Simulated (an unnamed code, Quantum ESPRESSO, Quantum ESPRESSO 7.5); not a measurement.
# Band offsets of the BP/GaN(110) superlattice, 5 + 5 layers, a = 4.459 Å

Aim: valence and conduction offsets of the BP/GaN(110) superlattice, 5 + 5 layers, a = 4.459 Å from the line-up of mean potentials.

Program: Quantum ESPRESSO 7.5. Level of theory: plane-wave DFT, LDA, GBRV ultrasoft pseudopotentials (cross-check by the unnamed code with PAW datasets). Results are calculated unless marked as measured.

## (1) The starting structure

The cell holds 20 atoms: 5 B, 5 P, 5 Ga and 5 N. Cell: a = 4.459 Å, b = 3.153 Å, c = 15.765 Å, α = 90.0°, β = 90.0°, γ = 90.0°. Regions: BP, 10 atoms (5 B and 5 P); GaN, 10 atoms (5 Ga and 5 N). The structure's axis is c.

As a file:

```xyz
20
Lattice="4.4590 0.0000 0.0000 0.0000 3.1530 0.0000 0.0000 0.0000 15.7649" Properties=species:S:1:pos:R:3 pbc="T T T"
B     0.0000    0.0000    0.0000
P     1.1147    1.5765    0.0000
B     2.2295    1.5765    1.5765
P     3.3442    0.0000    1.5765
B     0.0000    0.0000    3.1530
P     1.1147    1.5765    3.1530
B     2.2295    1.5765    4.7295
P     3.3442    0.0000    4.7295
B     0.0000    0.0000    6.3060
P     1.1147    1.5765    6.3060
Ga    2.2295    1.5765    7.8825
N     3.3442    0.0000    7.8825
Ga    0.0000    0.0000    9.4590
N     1.1147    1.5765    9.4590
Ga    2.2295    1.5765   11.0355
N     3.3442    0.0000   11.0355
Ga    0.0000    0.0000   12.6120
N     1.1147    1.5765   12.6120
Ga    2.2295    1.5765   14.1885
N     3.3442    0.0000   14.1885
```

## (2) The superlattice in the unnamed code, atoms held

The atoms stay on the ideal cubic sites, so that each half of the superlattice is the very crystal whose bulk edges are computed below.

File input.yaml:

```yaml
crystal:
  lattice:
    - [4.459, 0.0, 0.0]
    - [0.0, 3.1529891373, 0.0]
    - [0.0, 0.0, 15.7649456866]
  atoms:
    - { symbol: B, position: [0.0, 0.0, 0.0] }
    - { symbol: P, position: [0.25, 0.5, 0.0] }
    - { symbol: B, position: [0.5, 0.5, 0.1] }
    - { symbol: P, position: [0.75, 0.0, 0.1] }
    - { symbol: B, position: [0.0, 0.0, 0.2] }
    - { symbol: P, position: [0.25, 0.5, 0.2] }
    - { symbol: B, position: [0.5, 0.5, 0.3] }
    - { symbol: P, position: [0.75, 0.0, 0.3] }
    - { symbol: B, position: [0.0, 0.0, 0.4] }
    - { symbol: P, position: [0.25, 0.5, 0.4] }
    - { symbol: Ga, position: [0.5, 0.5, 0.5] }
    - { symbol: "N", position: [0.75, 0.0, 0.5] }
    - { symbol: Ga, position: [0.0, 0.0, 0.6] }
    - { symbol: "N", position: [0.25, 0.5, 0.6] }
    - { symbol: Ga, position: [0.5, 0.5, 0.7] }
    - { symbol: "N", position: [0.75, 0.0, 0.7] }
    - { symbol: Ga, position: [0.0, 0.0, 0.8] }
    - { symbol: "N", position: [0.25, 0.5, 0.8] }
    - { symbol: Ga, position: [0.5, 0.5, 0.9] }
    - { symbol: "N", position: [0.75, 0.0, 0.9] }
kpoints:
  mp_grid: { grid: [6, 8, 1] }
hamiltonian:
  xc: lda
scf:
  occupations: { method: fermi_dirac, width: 0.02 }
  convergence: { dr2_threshold: 1.0e-08 }
output:
  eigenvalues: true
  write_potential: true
  write_density: true
  volumetric_format: npy
checkpoint:
  write: relax.run
  compress: false
  write_wavefunctions: false
```

Started as:

```
$ dft run input.yaml --threads 2 --pin off --max-ram 4096MiB --backend cpu --events-out ev --progress --plain --runs-dir out
```

Numbers of over 12 decimals in the logs are rounded to 6 here.

Log:

```text
Engine: dft, x86_64-unknown-linux-gnu
Pseudopotentials: kind: paw
Pseudopotential: B, paw, valence charge 3, recommended cutoff 420 eV (normal), B.paw
Pseudopotential: P, paw, valence charge 5, recommended cutoff 420 eV (normal), P.paw
Pseudopotential: Ga, paw, valence charge 13, recommended cutoff 420 eV (normal), Ga.paw
Pseudopotential: N, paw, valence charge 5, recommended cutoff 420 eV (normal), N.paw
Functional definition: SPW92
  exchange = slater_x
  correlation = pw_c
Crystal: 20 atoms, lattice volume = 221.642 Å³
Basis set: ecut = 420 eV, 4325 PW (Γ)
Bands: 85, of which v1, the nominal top of the filled ones, is band 65 counted from 1 (64 counted from 0)
Symmetry: 4 space group operations
Space group: Pmm2 (ITA 25), of the structure as read, at distance tolerance 6.1e-5 Å
k-points: 20 of 48 (time reversal used)
Non-local potential: B, projectors of the file, l = 0: 2, l = 1: 2, l = 2: 1
Non-local potential: P, projectors of the file, l = 0: 2, l = 1: 2, l = 2: 2
Non-local potential: Ga, projectors of the file, l = 0: 2, l = 1: 2, l = 2: 3, l = 3: 1
Non-local potential: N, projectors of the file, l = 0: 2, l = 1: 2, l = 2: 1
PAW form: soft (Blöchl's): semilocal exchange-correlation on the pseudo side does not see the compensation charge
PAW frozen core: B, regenerated for the run's functional, and the local potential with it (the file was generated under x = pbe(κ = 0.804, μ = 0.219515), c = pbe(β = 0.066725))
PAW frozen core: P, regenerated for the run's functional, and the local potential with it (the file was generated under x = pbe(κ = 0.804, μ = 0.219515), c = pbe(β = 0.066725))
PAW frozen core: Ga, regenerated for the run's functional, and the local potential with it (the file was generated under x = pbe(κ = 0.804, μ = 0.219515), c = pbe(β = 0.066725))
PAW frozen core: N, regenerated for the run's functional, and the local potential with it (the file was generated under x = pbe(κ = 0.804, μ = 0.219515), c = pbe(β = 0.066725))
PAW one-centre angular grid: B, 110 points (default); XC on 64 Gauss nodes
PAW one-centre angular grid: P, 110 points (default); XC on 64 Gauss nodes
PAW one-centre angular grid: Ga, 590 points (default); XC on 64 Gauss nodes
PAW one-centre angular grid: N, 110 points (default); XC on 64 Gauss nodes
Initial density: superposition of atomic densities (neutral atoms: chi_scale 0, normalization atom), corrected by the library's trained network
Initial wavefunctions: pseudopotential atomic-orbital guess
Functional: x = slater, c = lda
SCF iter   1: F=—  HF=-24789.328462 eV  |F-HF|=—  |Δ(HF+E_count)|=         —  Δρ=9.90e-3  dr2=1.98e-1  ethr=1.77e-3  ⟨swp⟩=7.3  Hψ=7764  notcnv=0  defer=69
preconditioner: auto → Resta (q_TF=auto, 2.496 Å⁻¹)  ε∞=4.9  [insulator: Δε(μ)=1.521 eV  Ē_g=14.416 eV  σ=0.020 eV  W_gap=1.00  n_scr=60 (ndim 8)  ℏωp=28.4 eV  f_vac=0.000  D(μ)=0.00/eV (n_scr^D=0)  ε∞_Penn≈4.9]
SCF iter   2: F=—  HF=-24789.283012 eV  |F-HF|=—  |Δ(HF+E_count)|=   4.54e-2  Δρ=4.04e-3  dr2=4.20e-2  ethr=1.52e-4  ⟨swp⟩=2.5  Hψ=2860  notcnv=0  defer=283
SCF iter   3: F=—  HF=-24789.274165 eV  |F-HF|=—  |Δ(HF+E_count)|=   8.85e-3  Δρ=1.23e-3  dr2=2.60e-3  ethr=3.23e-5  ⟨swp⟩=2.6  Hψ=2640  notcnv=0  defer=286
SCF iter   4: F=—  HF=-24789.273176 eV  |F-HF|=—  |Δ(HF+E_count)|=   9.90e-4  Δρ=4.13e-4  dr2=3.82e-4  ethr=2.00e-6  ⟨swp⟩=2.0  Hψ=2785  notcnv=0  defer=286
SCF iter   5: F=—  HF=-24789.273047 eV  |F-HF|=—  |Δ(HF+E_count)|=   1.29e-4  Δρ=1.11e-4  dr2=3.69e-5  ethr=2.94e-7  ⟨swp⟩=2.0  Hψ=2683  notcnv=0  defer=286
SCF iter   6: F=—  HF=-24789.273047 eV  |F-HF|=—  |Δ(HF+E_count)|=   2.44e-7  Δρ=3.88e-5  dr2=2.98e-6  ethr=2.84e-8  ⟨swp⟩=2.0  Hψ=2587  notcnv=0  defer=286
SCF iter   7: F=—  HF=-24789.273121 eV  |F-HF|=—  |Δ(HF+E_count)|=   7.39e-5  Δρ=1.79e-5  dr2=4.86e-7  ethr=2.29e-9  ⟨swp⟩=2.0  Hψ=2934  notcnv=0  defer=286
SCF iter   8: F=—  HF=-24789.273120 eV  |F-HF|=—  |Δ(HF+E_count)|=   4.35e-7  Δρ=4.27e-6  dr2=5.60e-8  ethr=3.74e-10  ⟨swp⟩=2.0  Hψ=2719  notcnv=0  defer=286
SCF iter   9: F=-24789.273120 eV  HF=-24789.273120 eV  |F-HF|=2.01e-9  |Δ(HF+E_count)|=   8.41e-9  Δρ=7.65e-7  dr2=3.03e-9  ethr=7.69e-12  ⟨swp⟩=11.8  Hψ=7234  notcnv=0
SCF 1 converged in 9 iterations: F = -24789.273120 eV  dr2 = 3.03e-9
  greatest PAW one-centre occupation: 0.996 electrons in one spin orbital (limit 2), on the Ga atom at site 12 (counted from 0), in its partial waves of l = 2
SCF converged after 9 iterations
Free energy (F): -24789.273120 eV
Harris-Foulkes:  -24789.273120 eV  (|F-HF|=2.01e-9)
Internal energy: -24789.273120 eV  (E = F + TS)
E sigma→0 (E₀):  -24789.273120 eV
Fermi energy:    10.884502 eV
--- Per-component energies (eV) ---
  E_band       = 70.645517
  E_kinetic    = 1862.783315
  E_local      = -21084.322389  (includes V_loc(G=0)·N_el)
  E_nonlocal   = 2622.026200
  E_hartree    = 10050.728604
  E_xc         = -1120.421191
  E_vxc        = -1185.077466  (∫ρ·V_xc dr)
  E_paw        = -13230.421951  (= ΣΔE_a)
  E_vpaw       = -2246.227477  (= ΣTr[D̂ρ^β])
  E_aug_tail   = -0.000019  (compensation charges beyond the density's cutoff)
  E_ewald      = -3899.504238
  E_core_change = 9.858549  (= ΣΔE_core)
  E_smearing   = -0.000000  (= −TS)
  E_closure    = 0.000000  (closes the sum)
  Σ components = -24789.273120   (vs F -24789.273120, Δ=0.00e0)
--- Band table (eV; the first three rows and the last of 20) ---
  k-point 0: bands = [... 61 lower, 9.6685, 9.9881, 10.0546, 10.0857, 11.7557, 11.9936, 12.2886, 12.5167, ... 16 higher]
  k-point 1: bands = [... 61 lower, 8.7923, 8.9838, 9.4778, 9.9930, 12.2723, 12.5751, 13.0681, 13.2961, ... 16 higher]
  k-point 2: bands = [... 61 lower, 7.9487, 7.9750, 8.3896, 9.6184, 12.1965, 12.4588, 12.9360, 13.0518, ... 16 higher]
  k-point 19: bands = [... 61 lower, 8.2967, 8.3128, 8.4955, 8.7104, 13.1761, 13.6819, 14.1502, 14.3838, ... 16 higher]
```

Elapsed: 16 s, on 2 threads of Intel Xeon Platinum 8488C (Sapphire Rapids), shared host; peak memory 0.66 GiB.

Read from the output:

```
free energy         : -24789.2731 eV
Fermi energy        : 10.88 eV
gap by band count   : 1.600 eV
symmetry operations : 4
```

## (3) SCF with pw.x of bulk BP

Each bulk is run alone at the common lattice constant, to place its band edges against its own mean potential.

Level of this step: plane-wave DFT, LDA, GBRV ultrasoft pseudopotentials (Quantum ESPRESSO 7.5).

System of this step: BP, zinc blende at a = 4.459 Å. It takes space group F-43m (No. 216, cubic). Conventional cell: a = 4.459 Å, b = 4.459 Å, c = 4.459 Å, α = 90.00°, β = 90.00°, γ = 90.00°. Nearest to B lie 4 P at 1.93 Å. Nearest to P lie 4 B at 1.93 Å. Farther neighbours are not listed.

File a.in:

```
&control
  prefix = 'a'
  outdir = './out'
  pseudo_dir = './pseudo'
  calculation = 'scf'
  tprnfor = .true.
/
&system
  ibrav = 0
  nat = 4
  ntyp = 2
  ecutwfc = 40
  ecutrho = 200
  occupations = 'smearing'
  smearing = 'fd'
  degauss = 0.002
/
&electrons
  conv_thr = 1e-07
  mixing_beta = 0.5
  electron_maxstep = 120
/
ATOMIC_SPECIES
  B   10.8100  b_lda_v1.4.uspp.F.UPF
  P   30.9738  p_lda_v1.5.uspp.F.UPF
CELL_PARAMETERS angstrom
  4.45900000000000 0.00000000000000 0.00000000000000
  0.00000000000000 3.15298913731081 0.00000000000000
  0.00000000000000 0.00000000000000 3.15298913731081
ATOMIC_POSITIONS crystal
  B   0.000000000000 0.000000000000 0.000000000000
  P   0.250000000000 0.500000000000 0.000000000000
  B   0.500000000000 0.500000000000 0.500000000000
  P   0.750000000000 0.000000000000 0.500000000000
K_POINTS automatic
  6 8 8 0 0 0
```

Started as:

```
$ OMP_NUM_THREADS=1 mpirun -n 2 pw.x -nk 2 -in a.in > a.out
```

Log:

```text
Program PWSCF v.7.5 starts
[citation notice left out]

     Parallel version (MPI & OpenMP), running on       2 processor cores
     Number of MPI processes:                 2
     Threads/MPI process:                     1

     MPI processes distributed on     1 nodes
[...]
Current dimensions of program PWSCF are:
     Max number of different atomic species (ntypx) = 10
     Max number of k-points (npk) =  40000
     Max angular momentum in pseudopotentials (lmaxx) =  4
     Found identity + ( -0.5000 -0.5000 -0.5000) symmetry
     This is a supercell, fractional translations are disabled
     Message from routine setup:
     using ibrav=0 with symmetry is DISCOURAGED, use correct ibrav instead

     K-points division:     npool     =       2
     Subspace diagonalization in iterative solution of the eigenvalue problem:
     a serial algorithm will be used

     G-vector sticks info
     --------------------
     sticks:   dense  smooth     PW     G-vecs:    dense   smooth      PW
     Sum         799     627    203                14221    10133    1875

     Using Slab Decomposition

     bravais-lattice index     =            0
     lattice parameter (alat)  =       8.4263  a.u.
     unit-cell volume          =     299.1431 (a.u.)^3
     number of atoms/cell      =            4
     number of atomic types    =            2
     number of electrons       =        16.00
     number of Kohn-Sham states=           12
     kinetic-energy cutoff     =      40.0000  Ry
     charge density cutoff     =     200.0000  Ry
     scf convergence threshold =      1.0E-07
     mixing beta               =       0.5000
     number of iterations used =            8  plain     mixing
     Exchange-correlation=  SLA  PZ   NOGX NOGC
                           (   1   1   0   0   0   0   0)

     celldm(1)=   8.426289  celldm(2)=   0.000000  celldm(3)=   0.000000
     celldm(4)=   0.000000  celldm(5)=   0.000000  celldm(6)=   0.000000

     crystal axes: (cart. coord. in units of alat)
               a(1) = (   1.000000   0.000000   0.000000 )
               a(2) = (   0.000000   0.707107   0.000000 )
               a(3) = (   0.000000   0.000000   0.707107 )

     reciprocal axes: (cart. coord. in units 2 pi/alat)
               b(1) = (  1.000000  0.000000  0.000000 )
               b(2) = (  0.000000  1.414214  0.000000 )
               b(3) = (  0.000000  0.000000  1.414214 )

     PseudoPot. # 1 for B  read from file:
     ./pseudo/b_lda_v1.4.uspp.F.UPF
     Pseudo is Ultrasoft + core correction, Zval =  3.0
     Generated by new atomic code, or converted to UPF format
     Using radial grid of  781 points,  4 beta functions with:
                l(1) =   0
                l(2) =   0
                l(3) =   1
                l(4) =   1
     Q(r) pseudized with  8 coefficients,  rinner =    1.100   1.100   1.100

     PseudoPot. # 2 for P  read from file:
     ./pseudo/p_lda_v1.5.uspp.F.UPF
     Pseudo is Ultrasoft + core correction, Zval =  5.0
     Generated by new atomic code, or converted to UPF format
     Using radial grid of  903 points,  6 beta functions with:
                l(1) =   0
                l(2) =   0
                l(3) =   1
                l(4) =   1
                l(5) =   2
                l(6) =   2
     Q(r) pseudized with  8 coefficients,  rinner =    1.300   1.300   1.300
                                                       1.300   1.300

     atomic species   valence    mass     pseudopotential
     B                 3.00    10.81000     B ( 1.00)
     P                 5.00    30.97380     P ( 1.00)

      8 Sym. Ops. (no inversion) found

   Cartesian axes

     site n.     atom                  positions (alat units)
         1        B      tau(   1) = (   0.0000000   0.0000000   0.0000000  )
         2        P      tau(   2) = (   0.2500000   0.3535534   0.0000000  )
         3        B      tau(   3) = (   0.5000000   0.3535534   0.3535534  )
         4        P      tau(   4) = (   0.7500000   0.0000000   0.3535534  )

     number of k points=    60  Fermi-Dirac smearing, width (Ry)=  0.0020
                       cart. coord. in units 2pi/alat
        k(    1) = (   0.0000000   0.0000000   0.0000000), wk =   0.0052083
        k(    2) = (   0.0000000   0.0000000   0.1767767), wk =   0.0208333
        k(    3) = (   0.0000000   0.0000000   0.3535534), wk =   0.0208333
        k(    4) = (   0.0000000   0.0000000   0.5303301), wk =   0.0208333
        k(    5) = (   0.0000000   0.0000000  -0.7071068), wk =   0.0104167
        k(    6) = (   0.0000000   0.1767767   0.1767767), wk =   0.0208333
        k(    7) = (   0.0000000   0.1767767   0.3535534), wk =   0.0416667
        k(    8) = (   0.0000000   0.1767767   0.5303301), wk =   0.0416667
        k(    9) = (   0.0000000   0.1767767  -0.7071068), wk =   0.0208333
        k(   10) = (   0.0000000   0.3535534   0.3535534), wk =   0.0208333
[...]
k(   60) = (  -0.5000000  -0.7071068  -0.7071068), wk =   0.0052083

     Dense  grid:    14221 G-vectors     FFT dimensions: (  40,  27,  27)

     Smooth grid:    10133 G-vectors     FFT dimensions: (  36,  24,  24)

     Initial potential from superposition of free atoms

     starting charge      15.9992, renormalised to      16.0000
     Starting wfcs are   16 randomized atomic wfcs

     Self-consistent Calculation

     iteration #  1     ecut=    40.00 Ry     beta= 0.50
     Davidson diagonalization with overlap
     ethr =  1.00E-02,  avg # of iterations =  3.5

     total energy              =     -43.96754844 Ry
     estimated scf accuracy    <       0.36820605 Ry

     iteration #  2     ecut=    40.00 Ry     beta= 0.50
[...]
total energy              =     -44.01838356 Ry
     estimated scf accuracy    <       0.02089877 Ry

     iteration #  3     ecut=    40.00 Ry     beta= 0.50
[...]
total energy              =     -44.01913481 Ry
     estimated scf accuracy    <       0.00332685 Ry

     iteration #  4     ecut=    40.00 Ry     beta= 0.50
[...]
total energy              =     -44.01962655 Ry
     estimated scf accuracy    <       0.00011559 Ry

     iteration #  5     ecut=    40.00 Ry     beta= 0.50
[...]
c_bands:  1 eigenvalues not converged
[...]
total energy              =     -44.01968539 Ry
     estimated scf accuracy    <       0.00023654 Ry

     iteration #  6     ecut=    40.00 Ry     beta= 0.50
[...]
total energy              =     -44.01972560 Ry
     estimated scf accuracy    <       0.00000041 Ry

     iteration #  7     ecut=    40.00 Ry     beta= 0.50
[...]
total energy              =     -44.01972727 Ry
     estimated scf accuracy    <       0.00000125 Ry

     iteration #  8     ecut=    40.00 Ry     beta= 0.50
[...]
total energy              =     -44.01972757 Ry
     estimated scf accuracy    <       0.00000072 Ry

     iteration #  9     ecut=    40.00 Ry     beta= 0.50
[...]
End of self-consistent calculation

          k = 0.0000 0.0000 0.0000 (  1245 PWs)   bands (ev):

    -6.1341  -1.0296   0.9797   5.4417   5.4417   9.7388   9.7389   9.7389
    10.9433  11.2411  13.1985  13.1985

          k = 0.0000 0.0000 0.1768 (  1268 PWs)   bands (ev):

    -5.9384  -0.9578   1.1096   4.4188   5.6054   8.6049   8.9359   9.6436
    11.2432  12.6659  13.3888  13.6186

          k = 0.0000 0.0000 0.3536 (  1252 PWs)   bands (ev):

    -5.3575  -1.0000   1.4339   3.1511   6.0827   6.6478   7.3346   9.2967
    11.7722  13.9624  14.3054  15.0277

          k = 0.0000 0.0000 0.5303 (  1278 PWs)   bands (ev):

    -4.4142  -1.8331   2.0071   3.2369   4.7513   5.6779   6.8254   8.6270
    12.5944  14.3946  14.9198  16.0445

          k = 0.0000 0.0000-0.7071 (  1272 PWs)   bands (ev):

    -3.1720  -3.1720   3.1505   3.1505   4.2480   4.2480   7.7321   7.7322
    13.5939  13.5939  16.2443  16.2444

          k = 0.0000 0.1768 0.1768 (  1271 PWs)   bands (ev):

    -5.7432  -0.8774   1.2295   4.5647   4.6139   8.5034   8.5035   8.6078
    12.5197  12.5492  13.0499  14.8548

[...]
the Fermi energy is    10.3056 ev

!    total energy              =     -44.01972770 Ry
     estimated scf accuracy    <          1.2E-10 Ry
     smearing contrib. (-TS)   =      -0.00000000 Ry
     internal energy E=F+TS    =     -44.01972770 Ry

     The total energy is F=E-TS. E is the sum of the following terms:
     one-electron contribution =      14.38090949 Ry
     hartree contribution      =       2.42483617 Ry
     xc contribution           =     -18.11547512 Ry
     ewald contribution        =     -42.70999824 Ry

     convergence has been achieved in   9 iterations

     Forces acting on atoms (cartesian axes, Ry/au):

     atom    1 type  1   force =     0.00000000    0.00000000    0.00000000
     atom    2 type  2   force =     0.00000006    0.00000000    0.00000000
     atom    3 type  1   force =     0.00000000    0.00000000    0.00000000
     atom    4 type  2   force =    -0.00000006    0.00000000    0.00000000

     Total force =     0.000000     Total SCF correction =     0.000005
     SCF correction compared to forces is large: reduce conv_thr to get better values

[...]
=------------------------------------------------------------------------------=
   JOB DONE.
=------------------------------------------------------------------------------=
```

Numbers from this step:

```
free energy  : -598.9189 eV
Fermi energy : 10.31 eV
```

The run needed 9 iterations to bring the estimated error under 1e-07 Ry.

[end of part 1 of 7]

[Logs are printed without paths, hosts, clocks, repeated set-up lines and the standing remarks that a program may print on its own settings, such as how far it seeks lower states.]

[Hosts, paths, dates, database ids (printed as entryN), source tags and the programs' standing remarks are cut or masked in the printed files.]

[Maps of the electrostatic potential energy from the unnamed code leave out the sawtooth potential of an applied field or a dipole correction, so their vacuum need not be flat; planar profiles and work functions include it.]
